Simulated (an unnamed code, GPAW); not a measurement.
# butane-1,4-diamine between two Ir chains: relaxation, then transmission at several levels, part 2 of 4

How well does butane-1,4-diamine between two Ir chains conduct once its atoms have relaxed, and how much do cheaper levels lose?

GPAW 26.7.0 and the unnamed code; unnamed-code plane waves; relaxation of the junction with the lead ends held; PAW set soft_1 (the session's first sound run).

So far. Step 2 (Relaxation): The relaxation lowered the energy of the cell by 2.16 eV.

**3. Plane-wave reference (PBE)**

Plane waves give the reference curve, free of the bias of atom-centred orbitals.

This step: unnamed-code plane waves; Landauer transmission by layers, zero bias; PAW set soft_1 (unnamed code).

Contents of input.yaml:

```yaml
crystal:
  lattice:
    - [9.2571425044, 0.0, 0.0]
    - [0.0, 9.0, 0.0]
    - [0.0, 0.0, 44.3654945588]
  atoms:
    - { symbol: Ir, position: [0.5, 0.5, 0.0259210454] }
    - { symbol: Ir, position: [0.5, 0.5, 0.0777631363] }
    - { symbol: Ir, position: [0.5, 0.5, 0.1296052272] }
    - { symbol: Ir, position: [0.5, 0.5, 0.181447318] }
    - { symbol: Ir, position: [0.5, 0.5, 0.2332894089] }
    - { symbol: Ir, position: [0.5, 0.5, 0.2851314997] }
    - { symbol: Ir, position: [0.4517192872, 0.3601547231, 0.3277020968] }
    - { symbol: Ir, position: [0.4888440062, 0.4201053099, 0.3766146019] }
    - { symbol: "N", position: [0.4373563372, 0.3919232294, 0.4275252081] }
    - { symbol: H, position: [0.3561508285, 0.4692387435, 0.4291180053] }
    - { symbol: H, position: [0.386865988, 0.2906392864, 0.4266020629] }
    - { symbol: H, position: [0.5937719054, 0.5037724655, 0.4536189867] }
    - { symbol: H, position: [0.6091495992, 0.3083113358, 0.4535404372] }
    - { symbol: C, position: [0.5314684153, 0.4001861047, 0.4551859419] }
    - { symbol: C, position: [0.4495952018, 0.3940070937, 0.4858063617] }
    - { symbol: H, position: [0.3759265347, 0.4901045919, 0.4870747262] }
    - { symbol: H, position: [0.3806316675, 0.2941561863, 0.4861606744] }
    - { symbol: H, position: [0.615278059, 0.2915117117, 0.5138492879] }
    - { symbol: H, position: [0.6241386895, 0.4873102836, 0.512939982] }
    - { symbol: C, position: [0.5484492741, 0.3928876639, 0.5142049037] }
    - { symbol: C, position: [0.4667249128, 0.4008792339, 0.5448263584] }
    - { symbol: H, position: [0.3870815362, 0.3107884223, 0.5464648081] }
    - { symbol: H, position: [0.4066629356, 0.505856373, 0.5464022209] }
    - { symbol: H, position: [0.6088489996, 0.2879432465, 0.5734069031] }
    - { symbol: H, position: [0.6435566153, 0.4657793052, 0.5708926989] }
    - { symbol: "N", position: [0.5606320469, 0.3904026207, 0.5724835343] }
    - { symbol: Ir, position: [0.5099388887, 0.419560037, 0.623389302] }
    - { symbol: Ir, position: [0.5454950659, 0.359027406, 0.67231701] }
    - { symbol: Ir, position: [0.5, 0.5, 0.7148685003] }
    - { symbol: Ir, position: [0.5, 0.5, 0.7667105911] }
    - { symbol: Ir, position: [0.5, 0.5, 0.818552682] }
    - { symbol: Ir, position: [0.5, 0.5, 0.8703947728] }
    - { symbol: Ir, position: [0.5, 0.5, 0.9222368637] }
    - { symbol: Ir, position: [0.5, 0.5, 0.9740789546] }
kpoints:
  mp_grid: { grid: [1, 1, 2] }
hamiltonian:
  xc: pbe
  pseudopotentials: { kind: paw, paw: { folder: soft_1 } }
scf:
  occupations: { method: fermi_dirac, width: 0.1 }
output:
  transmission:
    leads: [[0, 1]]
    e_range: [-2, 2]
    de: 0.025
    kmesh: [1, 1]
    reduced_basis: true
  write_potential: true
  write_density: true
  volumetric_format: npy
  elf: true
```

Command:

```
$ dft run input.yaml --threads 4 --pin off --max-ram 8192MiB --backend cpu --events-out ev --progress --plain --runs-dir out
```

Numbers of over 12 decimals in the logs are rounded to 6 here.

The log of the run:

```text
[...]
Crystal: 34 atoms, lattice volume = 3696.279 Å³
Basis set: ecut = 420 eV, 72273 PW (Γ)
Bands: 189, of which v1, the nominal top of the filled ones, is band 155 counted from 1 (154 counted from 0)
Symmetry: 1 space group operations
[...]
k-points: 2
[...]
SCF iter   1: F=—  HF=-192908.558644 eV  |F-HF|=—  |Δ(HF+E_count)|=         —  Δρ=3.37e-2  dr2=8.35e1  ethr=3.10e-3  ⟨swp⟩=6.5  Hψ=1484  notcnv=0  defer=13
[...]
SCF iter  14: F=-192894.908704 eV  HF=-192894.908704 eV  |F-HF|=9.11e-9  |Δ(HF+E_count)|=   6.37e-8  Δρ=6.84e-7  dr2=2.49e-8  ethr=3.23e-11  ⟨swp⟩=17.5  Hψ=1324  notcnv=0
SCF 1 converged in 14 iterations: F = -192894.908704 eV  dr2 = 2.49e-8
[...]
transmission: 55 of 330 steps passed
transmission: 110 of 330 steps passed
[...]
transmission: 330 of 330 steps passed
WARN: The output density's exchange-correlation potential varies sharply where the density is thin. Do not read a vacuum level from v_tot or v_xc, or from such a field of the output density. On a cell that repeats whose density bears no net charge and no dipole along the vacuum's axis use v_es (v_loc + v_h of the components); under efield.dipole_correction with no amplitude use v_es + v_field, which holds any externa [...]
SCF converged after 14 iterations
Free energy (F): -192894.908704 eV
[...]
Internal energy: -192893.316238 eV  (E = F + TS)
E sigma→0 (E₀):  -192894.112471 eV
Entropy (-TS):   -1.592466 eV (-46.837 meV/atom)
Fermi energy:    -2.869316 eV
[...]
--- Band table (eV) ---
  k-point 0: bands = [... 151 lower, -3.0235, -2.9607, -2.9472, -2.8942, -2.8630, -2.8486, -2.8298, -2.7192, ... 30 higher]
  k-point 1: bands = [... 151 lower, -3.0212, -2.9605, -2.9471, -2.8940, -2.8629, -2.8480, -2.8296, -2.7230, ... 30 higher]
--- Transmission ---
  basis      : 733 plane waves across, 55 finite elements along
  points     : 1, standing for a mesh of 1 x 1
  filling    : by the input's occupations and mesh, since the crystals that have channels conduct as metals do. If one of these is a semiconductor, that mesh has misplaced its level
  energies   : 161 from -2.000000 to 2.000000 eV about the Fermi level, 0.025000 eV apart; the leads are filled to 0.000000 eV, and channels, transmission and decay are at 0.000000 eV
  crystal 0  : Ir1, at the sites [0, 1], period 2.3000 Å, over 27.60 Å; its Hamiltonian steps by up to 13.6 meV
    offset         : up to 0.0000 Å between an atom of the period and one for which it stands
    filled         : 2.6 meV over the level at which it is neutral
    channels       : 6.000000e0 a spin
    conductance    : 5.4017e14 S/m² at 300 K; may be off by some 0.0 % by where its bands' edges are placed, 0.3 % from the distance to neutral
  junction   : crystal 0 to crystal 0, 0.70 to 42.76 Å
    transmission   : 2.930784e-3 a spin
    error estimate : 1.032096e-6 a spin from the reduction of the transverse basis, at the most 2.655882e-4 at 1.950000 eV
    conductance    : 2.8912e11 S/m² at 300 K (2.8862e11 on every other energy)
    error estimate : 0.2 % from the energy spacing and 0.0 % from band edges of the leads and from resonances (wavevectors taken as independent; lower de), 0.0 % from the reduction of the transverse basis, 7.5 % from the steps of its leads' Hamiltonians or their offsets (lay more layers), 0.1 % from the distance to neutral
    resistance     : 3.4569e0 Ω µm² beyond half of each lead's own
```

It took 4 min on 4 threads of Arm Neoverse V1, shared host; peak memory 6.3 GiB.

The column dr2 measures how far the density is from self-consistency, as an energy; F and HF (Harris–Foulkes) agree once it is small.

This step gave:

```
lead level                                              : 0 eV from the Fermi level
transmission at the Fermi level (one spin)              : 0.002931
open channels of the lead at the Fermi level (one spin) : 6
step of the potential along the lead                    : 13.6 meV
offset of the lead                                      : 0 Å
filling of the lead less its bulk value, in size        : 2.6 meV
conductance                                             : 0.003109 G₀
```

One spin. Table of transmission, zone mean by energy, zero at the Fermi level:

| energy (eV) | transmission, zone mean |
| --- | --- |
| -2.000 | 2.2e-5 |
| -1.900 | 8.7e-4 |
| -1.800 | 5.3e-4 |
| -1.700 | 4.2e-4 |
| -1.600 | 6.9e-4 |
| -1.500 | 0.00123 |
| -1.400 | 4.3e-4 |
| -1.300 | 3.2e-4 |
| -1.200 | 2.6e-4 |
| -1.100 | 2.7e-4 |
| -1.000 | 3.3e-4 |
| -0.900 | 2.0e-4 |
| -0.800 | 1.7e-4 |
| -0.700 | 1.6e-4 |
| -0.600 | 1.7e-4 |
| -0.500 | 3.0e-4 |
| -0.400 | 0.00116 |
| -0.300 | 0.00519 |
| -0.200 | 0.00536 |
| -0.100 | 0.00371 |
| 0.000 | 0.00293 |
| 0.100 | 0.00443 |
| 0.200 | 0.00642 |
| 0.300 | 0.00820 |
| 0.400 | 0.00772 |
| 0.500 | 0.00640 |
| 0.600 | 0.00551 |
| 0.700 | 0.00494 |
| 0.800 | 0.00440 |
| 0.900 | 0.00364 |
| 1.000 | 0.00283 |
| 1.100 | 0.00329 |
| 1.200 | 0.00406 |
| 1.300 | 0.00516 |
| 1.400 | 0.00658 |
| 1.500 | 0.00814 |
| 1.600 | 0.00925 |
| 1.700 | 0.00860 |
| 1.800 | 0.00435 |
| 1.900 | 0.0473 |
| 1.950 | 0.972 |
| 2.000 | 0.316 |

One spin. The open channels, zone mean by energy, zero at the Fermi level:

| energy (eV) | open channels, zone mean |
| --- | --- |
| -2.000 | 3 |
| -1.800 | 4 |
| -1.600 | 4 |
| -1.400 | 6 |
| -1.200 | 6 |
| -1.000 | 4 |
| -0.800 | 6 |
| -0.600 | 6 |
| -0.400 | 6 |
| -0.200 | 6 |
| 0.000 | 6 |
| 0.200 | 4 |
| 0.400 | 4 |
| 0.600 | 4 |
| 0.800 | 4 |
| 1.000 | 3 |
| 1.200 | 3 |
| 1.400 | 3 |
| 1.600 | 3 |
| 1.800 | 3 |
| 2.000 | 3 |

Crystal 0, spin -, k parallel (0, 0); distinct values, listed up to 1.5 1/Å. Im kz of the slowest decaying states against energy, zero at the Fermi level:

| energy (eV) | decay 1 (Å⁻¹) | decay 2 (Å⁻¹) | decay 3 (Å⁻¹) | decay 4 (Å⁻¹) |
| --- | --- | --- | --- | --- |
| -2.000 | 0.0704 | 0.552 | 0.553 | 1.33 |
| -1.800 | 0.450 | 0.450 | 1.31 | 1.31 |
| -1.600 | 0.307 | 0.308 | 1.29 | 1.29 |
| -1.400 | 1.27 | 1.27 | 1.33 | 1.44 |
| -1.200 | 1.25 | 1.25 | 1.31 | 1.42 |
| -1.000 | 0.00101 | 1.23 | 1.23 | 1.29 |
| -0.800 | 1.21 | 1.21 | 1.27 | 1.38 |
| -0.600 | 1.18 | 1.19 | 1.25 | 1.36 |
| -0.400 | 1.16 | 1.17 | 1.23 | 1.34 |
| -0.200 | 1.14 | 1.14 | 1.21 | 1.32 |
| 0.000 | 1.12 | 1.12 | 1.18 | 1.30 |
| 0.200 | 0.243 | 0.243 | 1.09 | 1.10 |
| 0.400 | 0.367 | 0.367 | 1.07 | 1.08 |
| 0.600 | 0.451 | 0.451 | 1.05 | 1.05 |
| 0.800 | 0.515 | 0.515 | 1.02 | 1.03 |
| 1.000 | 0.0932 | 0.567 | 0.567 | 0.996 |
| 1.200 | 0.197 | 0.610 | 0.610 | 0.971 |
| 1.400 | 0.258 | 0.648 | 0.945 | 0.951 |
| 1.600 | 0.303 | 0.681 | 0.681 | 0.919 |
| 1.800 | 0.340 | 0.710 | 0.892 | 0.899 |
| 2.000 | 0.371 | 0.735 | 0.735 | 0.865 |

Crystal 0, spin -, k parallel (0, 0). Table of Re kz of states that move upwards by energy, zero at the Fermi level:

| energy (eV) | channel 1 (Å⁻¹) | channel 2 (Å⁻¹) | channel 3 (Å⁻¹) | channel 4 (Å⁻¹) | channel 5 (Å⁻¹) | channel 6 (Å⁻¹) |
| --- | --- | --- | --- | --- | --- | --- |
| -2.000 | -0.683 | -0.683 | 0.705 | - | - | - |
| -1.800 | -0.651 | -0.650 | 0.252 | 0.722 | - | - |
| -1.600 | -0.619 | -0.618 | 0.365 | 0.739 | - | - |
| -1.400 | -0.588 | -0.587 | 0.141 | 0.142 | 0.451 | 0.757 |
| -1.200 | -0.557 | -0.557 | 0.377 | 0.378 | 0.524 | 0.775 |
| -1.000 | -0.527 | 0.525 | 0.588 | 0.794 | - | - |
| -0.800 | -0.498 | -0.497 | 0.645 | 0.649 | 0.650 | 0.815 |
| -0.600 | -0.469 | -0.468 | 0.696 | 0.766 | 0.767 | 0.839 |
| -0.400 | -0.440 | -0.439 | 0.739 | 0.869 | 0.885 | 0.885 |
| -0.200 | -0.411 | -0.410 | 0.775 | 0.906 | 1.02 | 1.02 |
| 0.000 | -0.382 | -0.381 | 0.804 | 0.949 | 1.21 | 1.21 |
| 0.200 | -0.353 | -0.353 | 0.828 | 1.000 | - | - |
| 0.400 | -0.324 | -0.324 | 0.848 | 1.06 | - | - |
| 0.600 | -0.295 | -0.294 | 0.866 | 1.12 | - | - |
| 0.800 | -0.265 | -0.265 | 0.884 | 1.21 | - | - |
| 1.000 | -0.235 | -0.235 | 0.900 | - | - | - |
| 1.200 | -0.204 | -0.204 | 0.916 | - | - | - |
| 1.400 | -0.172 | -0.171 | 0.932 | - | - | - |
| 1.600 | -0.138 | -0.137 | 0.947 | - | - | - |
| 1.800 | -0.100 | -0.0994 | 0.962 | - | - | - |
| 2.000 | -0.0532 | -0.0518 | 0.978 | - | - | - |

The electrostatic potential energy of an electron (with the applied field's), less the Fermi level, planar mean oscillates, so the rows of the table below give means over windows of 2 Å about each position, cut where the curve ends. Its first 14 maxima inside the range that stand out by 2 % of the span (Å: eV): 2.4: 5.27, 4.6: 5.27, 7.0: 5.24, 9.2: 5.17, 11.5: 4.99, 13.6: 4.15, 15.7: 4.36, 17.9: 3.58, 19.5: 2.20, 20.9: 2.27, 22.2: 2.06, 23.5: 2.27, 24.8: 2.20, 26.5: 3.58. Its first 14 minima: 1.2: 3.45, 3.4: 3.43, 5.8: 3.42, 8.0: 3.38, 10.4: 3.26, 12.7: 2.95, 14.5: 2.75, 16.9: 2.38, 19.1: 1.68, 20.1: 1.31, 21.6: 1.21, 22.8: 1.21, 24.3: 1.31, 25.3: 1.68.

Table of electrostatic potential energy of an electron (with the applied field's), less the Fermi level, planar mean by z; means over each step:

z (Å), electrostatic potential energy of an electron (with the applied field's), less the Fermi level, planar mean (eV) and a bar from the least value:
```
        0       4.49 ##############################
        2       4.45 ##############################
        4       4.33 ############################
        6       4.22 ###########################
        8       4.15 ##########################
       10       4.11 ##########################
       12       4.01 #########################
       14       3.39 ###################
       16       3.42 ###################
       18       2.96 ##############
       20       1.85 ###
       22       1.61 
       24       1.85 ###
       26       2.79 ############
       28       3.25 #################
       30       3.42 ###################
       32       3.81 #######################
       34       4.03 #########################
       36       4.18 ###########################
       38       4.34 ############################
       40       4.45 ##############################
       42       4.48 ##############################
       44       4.10 ##########################
```

The valence density, planar mean oscillates, so the rows of the table below give means over windows of 2.22 Å about each position, cut where the curve ends. Its first 14 maxima inside the range that stand out by 2 % of the span (Å: e/Å³): 1.2: 0.175, 3.4: 0.174, 5.8: 0.175, 8.0: 0.174, 10.4: 0.176, 12.7: 0.174, 14.5: 0.177, 16.7: 0.179, 18.9: 0.0814, 20.1: 0.0679, 21.6: 0.0682, 22.8: 0.0682, 24.3: 0.0679, 25.4: 0.0814. Its first 14 minima: 2.4: 0.0274, 4.6: 0.0270, 7.0: 0.0273, 9.2: 0.0271, 11.5: 0.0276, 13.6: 0.0435, 15.7: 0.0325, 17.9: 0.0150, 19.7: 0.0497, 20.9: 0.0386, 22.2: 0.0476, 23.5: 0.0386, 24.7: 0.0498, 26.5: 0.0150.

Table of valence density, planar mean by z; means over each step:

z (Å), valence density, planar mean (e/Å³) and a bar from the least value:
```
     1.11      0.091 ##########################
     3.33      0.091 ##########################
     5.55      0.091 ##########################
     7.77      0.091 ##########################
     9.99      0.090 ##########################
    12.21      0.092 ##########################
    14.43      0.097 ##############################
    16.65      0.092 ###########################
    18.87      0.049 
    21.09      0.054 ####
    23.31      0.055 ####
    25.53      0.049 
    27.75      0.092 ###########################
    29.97      0.098 ##############################
    32.19      0.091 ##########################
    34.41      0.090 #########################
    36.63      0.091 ##########################
    38.85      0.091 ##########################
    41.07      0.091 ##########################
    43.29      0.097 #############################
```

Electrostatic potential energy in the ca plane at fractional y = 0.400, with atoms of Ir and N and C within 0.2 Å of it. With pseudopotentials it is smooth inside the atoms' cores, unlike the true potential.

Ten even steps from '0' (-54 eV) to '9' (3 eV), each cell a mean:
```
99999999999999999999999999999999999999999999
99999999999999999999999999999999999999999999
99999999999999999999999999999999999999999999
99999999999999999999999999999999999999999999
99999999999999999999999999999999999999999999
99999999999999999999999999999999999999999999
99999999999999999999999999999999999999999999
99999999999999999999999999999999999999999988
99999999999999999999999999988889998778999865
98899999899999999876789999874478986225888610
87789987788876788410268999830048884002777400
75678986577511266100038876630045355114412433
76689986677200046100038730254462015667200478
88889998887200047410268710168872016888412689
99999999998622378866789842489986458998877899
99999999999877899999999987889998889999999999
99999999999999999999999998999999999999999999
99999999999999999999999999999999999999999999
99999999999999999999999999999999999999999999
99999999999999999999999999999999999999999999
99999999999999999999999999999999999999999999
99999999999999999999999999999999999999999999
99999999999999999999999999999999999999999999
99999999999999999999999999999999999999999999
```
Columns run along c (16.0 Å, from fractional 0.22 to 0.58 of the cell; values clipped at the 3rd and 97th percentile), rows up along a (9.3 Å). Atoms in or near the plane, at fractional coordinates: Ir at (0.38, 0.49), N at (0.43, 0.44), C at (0.46, 0.53), C at (0.49, 0.45), C at (0.51, 0.55), C at (0.54, 0.47), N at (0.57, 0.56).

ELF in the ca plane at fractional y = 0.400, with atoms of Ir and N and C within 0.2 Å of it. It is the smooth field of the valence electrons, not physical close to the nuclei.

Ten even steps from '0' (0.00) to '9' (0.89), each cell a mean:
```
00000000000000000000000000000000000000000000
00000000000000000000000000000000000000000000
00000000000000000000000000000000000000000000
00000000000000000000000000000000000000000000
00000000000000000000000000000000000000000000
00000000000000000011110000000000000000000111
11111111110000000122210000011100001221000343
22222222221111111233321000123310013543001576
23222333332332222344321000256530015775102688
33333433334433343345321110267642135555423764
34333434434444443466531354442266577216867843
45433444444456544565642798872499699659956988
44433444444566654565632995796797159878712667
33323444444466544456523862574465136434545522
33223333443356534445422567761135664101477510
22222233333344333444421257751014653000355310
11111112222344322334310025530002331000122100
00000000111233321122210002210000110000000000
00000000000122110011100000000000000000000000
00000000000011000000000000000000000000000000
00000000000000000000000000000000000000000000
00000000000000000000000000000000000000000000
00000000000000000000000000000000000000000000
00000000000000000000000000000000000000000000
```
Columns run along c (16.0 Å, from fractional 0.22 to 0.58 of the cell), rows up along a (9.3 Å). Atoms in or near the plane, at fractional coordinates: Ir at (0.38, 0.49), N at (0.43, 0.44), C at (0.46, 0.53), C at (0.49, 0.45), C at (0.51, 0.55), C at (0.54, 0.47), N at (0.57, 0.56).

Valence density in the ca plane at fractional y = 0.400, with atoms of Ir and N and C within 0.2 Å of it. It is the smooth field of the valence electrons, not physical close to the nuclei.

Ten steps, logarithmic in the rise over the least value, from '0' (0.0 e/Å³) to '9' (9.1 e/Å³), each cell a mean:
```
00000000000000000000000000000000000000000000
00000000000000000000000000000000000000000000
00000000000000000000000000000000000000000000
00000000000000000000000000000000000000000000
00000000000000000000000000000000000000000000
00000000000000000000000000000000000000000000
00000000000000000000000000001110000000001110
00000100000001111000122210013321111111122322
11112221000012332101244321135653223333235654
22234543111124554222456532347764346765457886
44357875322335665434566654457775358987568997
75579997434556666555666666666764369998568986
87579997446776555666654556655433358997446665
86557875347776434566532346653211236764333333
75334553235764222455421134432100123332211111
43222221123443101233210012221000001111000000
21111110001221000111100000100000000000000000
00000000000000000000000000000000000000000000
00000000000000000000000000000000000000000000
00000000000000000000000000000000000000000000
00000000000000000000000000000000000000000000
00000000000000000000000000000000000000000000
00000000000000000000000000000000000000000000
00000000000000000000000000000000000000000000
```
Columns run along c (16.0 Å, from fractional 0.33 to 0.69 of the cell), rows up along a (9.3 Å). Atoms in or near the plane, at fractional coordinates: Ir at (0.38, 0.49), N at (0.43, 0.44), C at (0.46, 0.53), C at (0.49, 0.45), C at (0.51, 0.55), C at (0.54, 0.47), N at (0.57, 0.56), Ir at (0.62, 0.51).

The largest of the program's own error estimates on the conductance is 7.5 %. T at the Fermi level is 0.00293 of 6 open channels a spin, without spin-orbit coupling, which is large for these atoms.

(Continued in part 3 of 4.)

[Logs are printed without paths, hosts, clocks, repeated set-up lines and the standing remarks that a program may print on its own settings, such as how far it seeks lower states.]

[Hosts, paths, dates, database ids (printed as entryN), source tags and the programs' standing remarks are cut or masked in the printed files.]
